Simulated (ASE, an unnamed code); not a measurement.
# How settings change the result for random rock-salt alloy of TaC and ZrC (64 atoms), part 3 of 3

Aim: see how far forces, energy and pressure of random rock-salt alloy of TaC and ZrC (64 atoms) move when the settings change, and what each change costs. A setting counts as converged where the r.m.s. difference of forces stays under 1 % of the r.m.s. force.

unnamed code; Kohn-Sham DFT, PBE, PAW (set soft_2), plane waves.

The cell: 9 Zr, 32 C and 23 Ta. The host structure and its lattice constant were typed by rule, without a check against the phase diagram. No spin–orbit coupling is included.

So far. Step 7 (Functional r2SCAN (500 eV)): Forces differ from the reference by 41 meV/Å r.m.s., 9.3 % of their size; the pressure by -1.7 GPa. It took 2 min and 9 cycles; the reference's time can't be set against it, since the two runs asked for unlike analyses. Step 8 (Cutoff 200 eV): Forces differ from the reference by 46 meV/Å r.m.s., 10 % of their size, far over a tolerance of 1 %; the energy by +1262 meV/atom and the pressure by -2.8 GPa. The setting is coarser than the default on purpose.

## 10. The reference in detail

With the settings judged, the reference run is read for its physics.

Length of the force by element:

| element | coordination | atoms | mean length of the force (eV/Å) | spread | least | most |
| --- | --- | --- | --- | --- | --- | --- |
| C | all | 32 | 0.825 | 0.350 | 0.25 | 1.67 |
| Ta | all | 23 | 0.513 | 0.208 | 0.144 | 0.992 |
| Zr | all | 9 | 0.675 | 0.281 | 0.332 | 1.25 |

Löwdin charges by element (they lack the spilled electrons, 0.027 e an atom on average):

| element | coordination | atoms | mean charge (e) | spread | least | most |
| --- | --- | --- | --- | --- | --- | --- |
| C | all | 32 | -0.784 | 0.0179 | -0.822 | -0.749 |
| Ta | all | 23 | 0.907 | 0.0158 | 0.872 | 0.929 |
| Zr | all | 9 | 0.663 | 0.0068 | 0.655 | 0.675 |

Charge against the make-up of the first shell:

| Zr neighbours of C | atoms | mean charge (e) |
| --- | --- | --- |
| 0 | 2 | -0.812 |
| 1 | 15 | -0.796 |
| 2 | 7 | -0.78 |
| 3 | 7 | -0.761 |
| 4 | 1 | -0.749 |

States in the cell by windows of 1 eV, zero at the Fermi level; the larger projections on atomic orbitals stand beside the total:

| from (eV) | to (eV) | total | Ta d | C p | Zr d | C s |
| --- | --- | --- | --- | --- | --- | --- |
| -14 | -13 | 1.8 | 0.0 | 0.0 | 0.0 | 0.7 |
| -13 | -12 | 5.9 | 0.2 | 0.2 | 0.1 | 2.6 |
| -12 | -11 | 28.0 | 6.0 | 0.6 | 1.8 | 14.9 |
| -11 | -10 | 26.9 | 4.6 | 0.4 | 2.1 | 17.1 |
| -10 | -9 | 1.5 | 0.0 | 0.0 | 0.0 | 1.2 |
| -9 | -8 | 0.0 | 0.0 | 0.0 | 0.0 | 0.0 |
| -8 | -7 | 2.9 | 0.9 | 1.2 | 0.3 | 0.2 |
| -7 | -6 | 15.9 | 4.7 | 7.2 | 1.3 | 0.6 |
| -6 | -5 | 27.5 | 7.7 | 13.9 | 2.1 | 0.7 |
| -5 | -4 | 59.1 | 20.6 | 30.1 | 5.0 | 0.9 |
| -4 | -3 | 63.0 | 22.0 | 30.6 | 7.8 | 0.8 |
| -3 | -2 | 16.0 | 4.2 | 8.1 | 3.1 | 0.2 |
| -2 | -1 | 11.8 | 3.4 | 7.0 | 1.1 | 0.0 |
| -1 | 0 | 16.8 | 8.0 | 6.5 | 1.6 | 0.1 |
| 0 | 1 | 19.2 | 10.1 | 4.8 | 3.0 | 0.5 |
| 1 | 2 | 25.7 | 15.6 | 5.6 | 3.4 | 0.3 |
| 2 | 3 | 42.1 | 27.8 | 5.9 | 6.1 | 0.7 |

The stored curve holds about 277 of the 535 electrons; the rest, give or take the few that broadening carries across the Fermi level, lie in deeper levels below its range.

The levels nearest the highest filled one (over half full), pooled over k-points and spins:

| level less the highest filled one (eV) | occupation |
| --- | --- |
| -0.0178 | 1.24 |
| -0.0141 | 1.2 |
| -0.0139 | 1.20 |
| -0.0099 | 1.16 |
| -5.0e-4 | 1.07 |
| 0 | 1.06 |
| 0.0076 | 0.986 |
| 0.0099 | 0.963 |
| 0.0117 | 0.945 |
| 0.016 | 0.902 |
| 0.0249 | 0.815 |
| 0.0258 | 0.806 |

Electrostatic potential energy in the ac plane at fractional y = 0.000, with atoms of Zr and C and Ta within 0.2 Å of it. With pseudopotentials it is smooth inside the atoms' cores, unlike the true potential.

Ten even steps from '_' (-64 eV) to '@' (17 eV), each cell a mean:
```
__--**@@@@++::==%%@@##==__..++%%@@##--::**@@%%++..
++**%%@@@@%%##%%@@@@%%**++++##@@@@@@%%%%@@@@@@##++
%%@@@@@@@@@@@@@@@@@@@@@@%%%%@@@@@@@@@@@@@@@@@@@@%%
@@@@@@@@%%######%%@@@@@@@@@@@@@@@@%%####%%@@@@@@@@
==##@@@@##==::==##@@@@##++**@@@@%%++----++%%@@@@**
__==%%%%**..__..++%%@@++__::##@@##==____--##@@%%::
::++@@%%**::__::**%%@@**::==%%@@##==....==##@@%%==
##@@@@@@##++==++##@@@@@@##%%@@@@%%**++++**%%@@@@%%
@@@@@@@@@@%%%%%%@@@@@@@@@@@@@@@@@@@@%%%%@@@@@@@@@@
**##%%@@@@@@@@@@@@@@@@##**##%%@@@@@@@@@@@@@@@@%%##
::==##@@@@##++##@@@@##++::--**%%@@%%****%%@@%%**--
__::**%%%%--__--%%@@**--____==##@@**....**@@%%++__
__--**@@%%++::++%%@@##==__..++%%@@##::::##@@%%++::
++**%%@@@@%%##%%@@@@%%**++++##@@@@@@##%%@@@@@@##**
%%@@@@@@@@@@@@@@@@@@@@@@%%%%@@@@@@@@@@@@@@@@@@@@%%
@@@@@@@@%%######%%@@@@@@@@@@@@@@@@%%####%%@@@@@@@@
==##@@@@##==::==##@@@@##==**@@@@%%++----++%%@@@@**
__==%%%%++..__..**%%%%==__::%%@@##--____==##@@##::
::**@@%%**::__::**%%@@**::==%%@@##==__..==##@@%%==
%%@@@@@@##++==++##@@@@@@##%%@@@@%%**==++**%%@@@@%%
@@@@@@@@@@%%%%%%@@@@@@@@@@@@@@@@@@%%%%%%@@@@@@@@@@
**##@@@@@@@@@@@@@@@@@@%%####%%@@@@@@@@@@@@@@@@%%##
..--##@@@@##++##@@@@%%++::--**%%@@%%++++%%@@%%**::
__..**@@%%--__--%%@@##--____==##@@##..__++@@%%==__
```
Columns run along a (9.0 Å; values clipped at the 3rd and 97th percentile), rows up along c (9.0 Å). Atoms in or near the plane, at fractional coordinates: Zr at (0.00, 0.00), C at (0.25, 0.00), Ta at (0.25, 0.25), C at (0.00, 0.25), Ta at (0.00, 0.50), C at (0.25, 0.50), Ta at (0.25, 0.75), C at (0.00, 0.75), Ta at (0.50, 0.00), C at (0.75, 0.00), Ta at (0.75, 0.25), C at (0.50, 0.25), Ta at (0.50, 0.50), C at (0.75, 0.50) and more.

ELF in the ac plane at fractional y = 0.000, with atoms of Zr and C and Ta within 0.2 Å of it. It is the smooth field of the valence electrons, not physical close to the nuclei.

Values, 13 rows by 16 columns, each cell a mean:
```
0.65 0.46 0.45 0.68 0.58 0.66 0.28 0.60 0.54 0.44 0.46 0.67 0.59 0.65 0.30 0.68
0.41 0.29 0.26 0.38 0.39 0.30 0.29 0.38 0.41 0.31 0.29 0.36 0.40 0.31 0.24 0.36
0.56 0.69 0.31 0.59 0.57 0.42 0.49 0.66 0.57 0.66 0.30 0.59 0.56 0.43 0.49 0.69
0.43 0.68 0.35 0.57 0.45 0.50 0.50 0.60 0.45 0.67 0.34 0.58 0.45 0.49 0.48 0.62
0.49 0.42 0.25 0.36 0.41 0.26 0.34 0.48 0.49 0.41 0.25 0.35 0.40 0.25 0.34 0.47
0.57 0.35 0.45 0.69 0.66 0.62 0.24 0.54 0.57 0.35 0.47 0.69 0.67 0.60 0.25 0.55
0.36 0.52 0.51 0.53 0.34 0.68 0.34 0.58 0.34 0.53 0.53 0.50 0.35 0.68 0.34 0.58
0.47 0.26 0.41 0.62 0.63 0.52 0.22 0.40 0.48 0.26 0.43 0.64 0.64 0.54 0.23 0.40
0.64 0.55 0.23 0.42 0.47 0.25 0.43 0.64 0.63 0.51 0.23 0.43 0.47 0.25 0.41 0.64
0.31 0.67 0.38 0.53 0.40 0.50 0.54 0.49 0.35 0.66 0.37 0.52 0.39 0.50 0.52 0.54
0.65 0.61 0.28 0.54 0.56 0.32 0.48 0.69 0.66 0.59 0.26 0.54 0.56 0.33 0.45 0.67
0.46 0.24 0.32 0.50 0.50 0.42 0.24 0.34 0.39 0.25 0.35 0.47 0.51 0.44 0.20 0.39
0.48 0.59 0.46 0.59 0.42 0.68 0.33 0.60 0.43 0.51 0.48 0.60 0.42 0.66 0.39 0.66
```
Columns run along a (9.0 Å), rows up along c (9.0 Å). Atoms in or near the plane, at fractional coordinates: Zr at (0.00, 0.00), C at (0.25, 0.00), Ta at (0.25, 0.25), C at (0.00, 0.25), Ta at (0.00, 0.50), C at (0.25, 0.50), Ta at (0.25, 0.75), C at (0.00, 0.75), Ta at (0.50, 0.00), C at (0.75, 0.00), Ta at (0.75, 0.25), C at (0.50, 0.25), Ta at (0.50, 0.50), C at (0.75, 0.50) and more.

Mean Löwdin charges: C -0.78, Ta +0.91, Zr +0.66 e (they miss 0.32 % of the electrons, so they add up to more than the cell's charge). The charge on C changes by +0.017 e for each Zr neighbour that takes the place of another kind, on average.

## 11. Local order

These statistics describe the geometry on which the runs were made.

Density 12.0 g/cm³, 11.57 Å³ an atom.

g(r), total and by pair (bins of 0.2 Å):

| r (Å) | total | C-C | C-Ta | C-Zr | Ta-Ta | Ta-Zr | Zr-Zr |
| --- | --- | --- | --- | --- | --- | --- | --- |
| 2.10 | 0.03 | 0.00 | 0.00 | 0.22 | 0.00 | 0.00 | 0.00 |
| 2.30 | 5.37 | 0.00 | 10.81 | 10.56 | 0.00 | 0.00 | 0.00 |
| 2.50 | 0.00 | 0.00 | 0.00 | 0.00 | 0.00 | 0.00 | 0.00 |
| 2.70 | 0.00 | 0.00 | 0.00 | 0.00 | 0.00 | 0.00 | 0.00 |
| 2.90 | 0.00 | 0.00 | 0.00 | 0.00 | 0.00 | 0.00 | 0.00 |
| 3.10 | 2.73 | 5.55 | 0.00 | 0.00 | 5.30 | 5.55 | 5.05 |
| 3.30 | 2.67 | 5.25 | 0.00 | 0.00 | 5.25 | 5.85 | 4.17 |
| 3.50 | 0.00 | 0.00 | 0.00 | 0.00 | 0.00 | 0.00 | 0.00 |
| 3.70 | 0.00 | 0.00 | 0.00 | 0.00 | 0.00 | 0.00 | 0.00 |
| 3.90 | 2.40 | 0.00 | 4.79 | 4.80 | 0.00 | 0.00 | 0.00 |
| 4.10 | 0.00 | 0.00 | 0.00 | 0.00 | 0.00 | 0.00 | 0.00 |
| 4.30 | 0.00 | 0.00 | 0.00 | 0.00 | 0.00 | 0.00 | 0.00 |
| 4.50 | 1.35 | 2.70 | 0.00 | 0.00 | 2.72 | 2.65 | 2.85 |
| 4.70 | 0.00 | 0.00 | 0.00 | 0.00 | 0.00 | 0.00 | 0.00 |
| 4.90 | 0.07 | 0.00 | 0.15 | 0.12 | 0.00 | 0.00 | 0.00 |
| 5.10 | 4.25 | 0.00 | 8.48 | 8.51 | 0.00 | 0.00 | 0.00 |
| 5.30 | 0.00 | 0.00 | 0.00 | 0.00 | 0.00 | 0.00 | 0.00 |
| 5.50 | 3.56 | 7.12 | 0.00 | 0.00 | 7.17 | 6.94 | 7.37 |
| 5.70 | 0.04 | 0.07 | 0.00 | 0.00 | 0.07 | 0.09 | 0.23 |
| 5.90 | 0.00 | 0.00 | 0.00 | 0.00 | 0.00 | 0.00 | 0.00 |
| 6.10 | 0.00 | 0.00 | 0.00 | 0.00 | 0.00 | 0.00 | 0.00 |
| 6.30 | 0.73 | 1.51 | 0.00 | 0.00 | 1.29 | 1.65 | 0.90 |
| 6.50 | 0.62 | 1.19 | 0.00 | 0.00 | 1.22 | 1.55 | 0.53 |
| 6.70 | 2.09 | 0.00 | 4.12 | 4.36 | 0.00 | 0.00 | 0.00 |
| 6.90 | 0.91 | 0.00 | 1.88 | 1.65 | 0.00 | 0.00 | 0.00 |
| 7.10 | 2.05 | 4.21 | 0.00 | 0.00 | 3.92 | 4.18 | 3.56 |
| 7.30 | 0.11 | 0.11 | 0.00 | 0.00 | 0.30 | 0.38 | 0.14 |
| 7.50 | 1.97 | 0.00 | 3.92 | 3.93 | 0.00 | 0.00 | 0.00 |

Bonds by pair of elements; cutoffs follow the first minimum of g(r), held within bounds set by covalent radii, and pairs that aren't listed don't count as bonded (cutoffs were set anew for this text, so counts can differ from the run's own analysis):

| pair A-B | cutoff (Å) | bonds | mean length (Å) | spread (Å) | shortest (Å) | B about A | A about B |
| --- | --- | --- | --- | --- | --- | --- | --- |
| C-Ta | 2.73 | 138 | 2.26 | 0.026 | 2.21 | 4.31 | 6 |
| C-Zr | 2.73 | 54 | 2.26 | 0.025 | 2.19 | 1.69 | 6 |

How many atoms have how many bonded neighbours:

| element | mean | 6 |
| --- | --- | --- |
| C | 6 | 32 |
| Ta | 6 | 23 |
| Zr | 6 | 9 |

Bond angles, per cent of each kind in bins of 5°:

| angle (°) | C-Ta-C | Ta-C-Ta | Ta-C-Zr | C-Zr-C | Zr-C-Zr |
| --- | --- | --- | --- | --- | --- |
| 85–90 | 41.7 | 40.2 | 38.6 | 39.3 | 41.2 |
| 90–95 | 38.3 | 39.3 | 42.6 | 40.7 | 35.3 |
| 95–100 | 0.0 | 0.0 | 0.0 | 0.0 | 0.0 |
| 100–105 | 0.0 | 0.0 | 0.0 | 0.0 | 0.0 |
| 105–110 | 0.0 | 0.0 | 0.0 | 0.0 | 0.0 |
| 110–115 | 0.0 | 0.0 | 0.0 | 0.0 | 0.0 |
| 115–120 | 0.0 | 0.0 | 0.0 | 0.0 | 0.0 |
| 120–125 | 0.0 | 0.0 | 0.0 | 0.0 | 0.0 |
| 125–130 | 0.0 | 0.0 | 0.0 | 0.0 | 0.0 |
| 130–135 | 0.0 | 0.0 | 0.0 | 0.0 | 0.0 |
| 135–140 | 0.0 | 0.0 | 0.0 | 0.0 | 0.0 |
| 140–145 | 0.0 | 0.0 | 0.0 | 0.0 | 0.0 |
| 145–150 | 0.0 | 0.0 | 0.0 | 0.0 | 0.0 |
| 150–155 | 0.0 | 0.0 | 0.0 | 0.0 | 0.0 |
| 155–160 | 0.0 | 0.0 | 0.0 | 0.0 | 0.0 |
| 160–165 | 0.0 | 0.0 | 0.0 | 0.0 | 0.0 |
| 165–170 | 0.0 | 0.0 | 0.0 | 0.0 | 0.0 |
| 170–175 | 0.0 | 0.0 | 0.0 | 0.0 | 0.0 |
| 175–180 | 20.0 | 20.5 | 18.8 | 20.0 | 23.5 |

Bond angles (no mean is given where the spread exceeds 20°):

| angle | count | mean (°) | spread (°) |
| --- | --- | --- | --- |
| C-Ta-C | 345 | - | - |
| Ta-C-Ta | 244 | - | - |
| Ta-C-Zr | 202 | - | - |
| C-Zr-C | 135 | - | - |
| Zr-C-Zr | 34 | - | - |

For some of the pairs, g(r) has its first main peak near 3.20 Å (C-C), 2.26 Å (C-Ta), 2.26 Å (C-Zr), 3.20 Å (Ta-Ta), 3.20 Å (Ta-Zr) and 3.20 Å (Zr-Zr). With the cutoffs above, all C atoms have 6, all Ta atoms have 6 and all Zr atoms have 6 bonded neighbours.

The surroundings of C62, which bears the longest force, nearest first, numbered as they follow in the input and with coordinates relative to it.

| atom | x | y | z | distance (Å) | bonds | Löwdin charge (e) | Fx | Fy | Fz (eV/Å) |
| --- | --- | --- | --- | --- | --- | --- | --- | --- | --- |
| C62 | 0.00 | 0.00 | 0.00 | 0.00 | 6 | -0.75 | 1.25 | -0.90 | -0.64 |
| Zr29 | -2.23 | 0.02 | -0.02 | 2.23 | 6 | 0.67 | 0.12 | -0.70 | 0.11 |
| Ta43 | 0.02 | -2.25 | 0.04 | 2.25 | 6 | 0.87 | 0.37 | -0.41 | -0.82 |
| Zr49 | 0.06 | 0.00 | 2.25 | 2.25 | 6 | 0.66 | -0.01 | -0.16 | 0.29 |
| Ta57 | 0.07 | -0.01 | -2.26 | 2.26 | 6 | 0.90 | -0.34 | 0.05 | -0.08 |
| Zr59 | 0.04 | 2.27 | 0.00 | 2.27 | 6 | 0.66 | 0.00 | 0.08 | 0.43 |
| Ta61 | 2.27 | -0.02 | -0.04 | 2.27 | 6 | 0.89 | 0.48 | -0.67 | 0.00 |
| C18 | -2.19 | 0.01 | 2.24 | 3.13 | 6 | -0.76 | -0.65 | -0.05 | 1.11 |
| C12 | -2.22 | -2.27 | -0.02 | 3.17 | 6 | -0.79 | 0.00 | -0.59 | 0.16 |
| C28 | -2.21 | 2.28 | 0.02 | 3.17 | 6 | -0.75 | -0.14 | 0.92 | 0.07 |

The column of bonds counts only the pairs C-Ta within 2.73 Å, C-Zr within 2.73 Å; other neighbours, such as metal atoms beside each other in a compound, aren't counted, and periodic images can show an atom twice.

## 12. Results

| Property | Result |
| --- | --- |
| free energy per atom | -4283.8584 eV/atom |
| density | 12.03 g/cm³ |
| pressure | 2.677 GPa |
| r.m.s. force component | 0.4421 eV/Å |
| wall time of the 7 DFT runs | 8.9 min |

What this shows: Tightening the reference moves its forces by 0.090 % with a cutoff of 600 eV, within the tolerance. No finished run tests a denser k-mesh on its own, so convergence there is open, and in a cell without a clear gap sampling can be the largest error. Of the other numerical variants, cutoff 200 eV (10 %) and Γ point alone (52 %) lie over 1 %. Among the changes of functional, dispersion, potentials or spin set against this reference that can be judged, functional r2SCAN (500 eV) moves the forces most, by 41 meV/Å r.m.s. (9.3 %). Left aside here: spin polarised (0.027 meV/Å).

75 levels are partly filled, by over 2 % (on the run's k-points): at this level the cell shows no clear gap. With the cutoffs above, all C atoms have 6, all Ta atoms have 6 and all Zr atoms have 6 bonded neighbours.

Caveats: The geometry was built by rule, was displaced at random and isn't relaxed at this level: its force components are 0.44 eV/Å r.m.s. The pressure of 2.7 GPa belongs to a cell and atoms that aren't relaxed at this level.

Measured cost of this study's runs, whether or not they are used above (Zr9Ta23C32, 64 atoms), on shared hosts:

| program | run | level | k-mesh | cutoff | hardware | wall time |
| --- | --- | --- | --- | --- | --- | --- |
| ASE | building the cell | – | – | – | 1 thread of Intel Xeon at 2.80GHz (Skylake/Cascade Lake) | 0.95 s |
| unnamed code | SCF and DOS | PBE | 2×2×2 | 420 eV | 4 threads of Intel Xeon 6975P-C (Granite Rapids) | 71 s |
| unnamed code | SCF and DOS | PBE | 2×2×2 | 600 eV | 4 threads of Intel Xeon 6975P-C (Granite Rapids) | 1.8 min |
| unnamed code | SCF and DOS (altered settings) | PBE | 1×1×1 | 420 eV | 4 threads of Intel Xeon 6975P-C (Granite Rapids) | 7.8 s |
| unnamed code | SCF and DOS | PBE, spin-polarised | 2×2×2 | 420 eV | 4 threads of Intel Xeon 6975P-C (Granite Rapids) | 2.3 min |
| unnamed code | SCF and DOS | PBE+D3(BJ) | 2×2×2 | 420 eV | 4 threads of Intel Xeon 6975P-C (Granite Rapids) | 64 s |
| unnamed code | SCF and DOS | r2SCAN | 2×2×2 | 500 eV | 4 threads of Intel Xeon 6975P-C (Granite Rapids) | 2 min |
| unnamed code | SCF and DOS (altered settings) | PBE | 2×2×2 | 200 eV | 4 threads of Intel Xeon 6975P-C (Granite Rapids) | 26 s |

[Logs are printed without paths, hosts, clocks, repeated set-up lines and the standing remarks that a program may print on its own settings, such as how far it seeks lower states.]

[Hosts, paths, dates, database ids (printed as entryN), source tags and the programs' standing remarks are cut or masked in the printed files.]
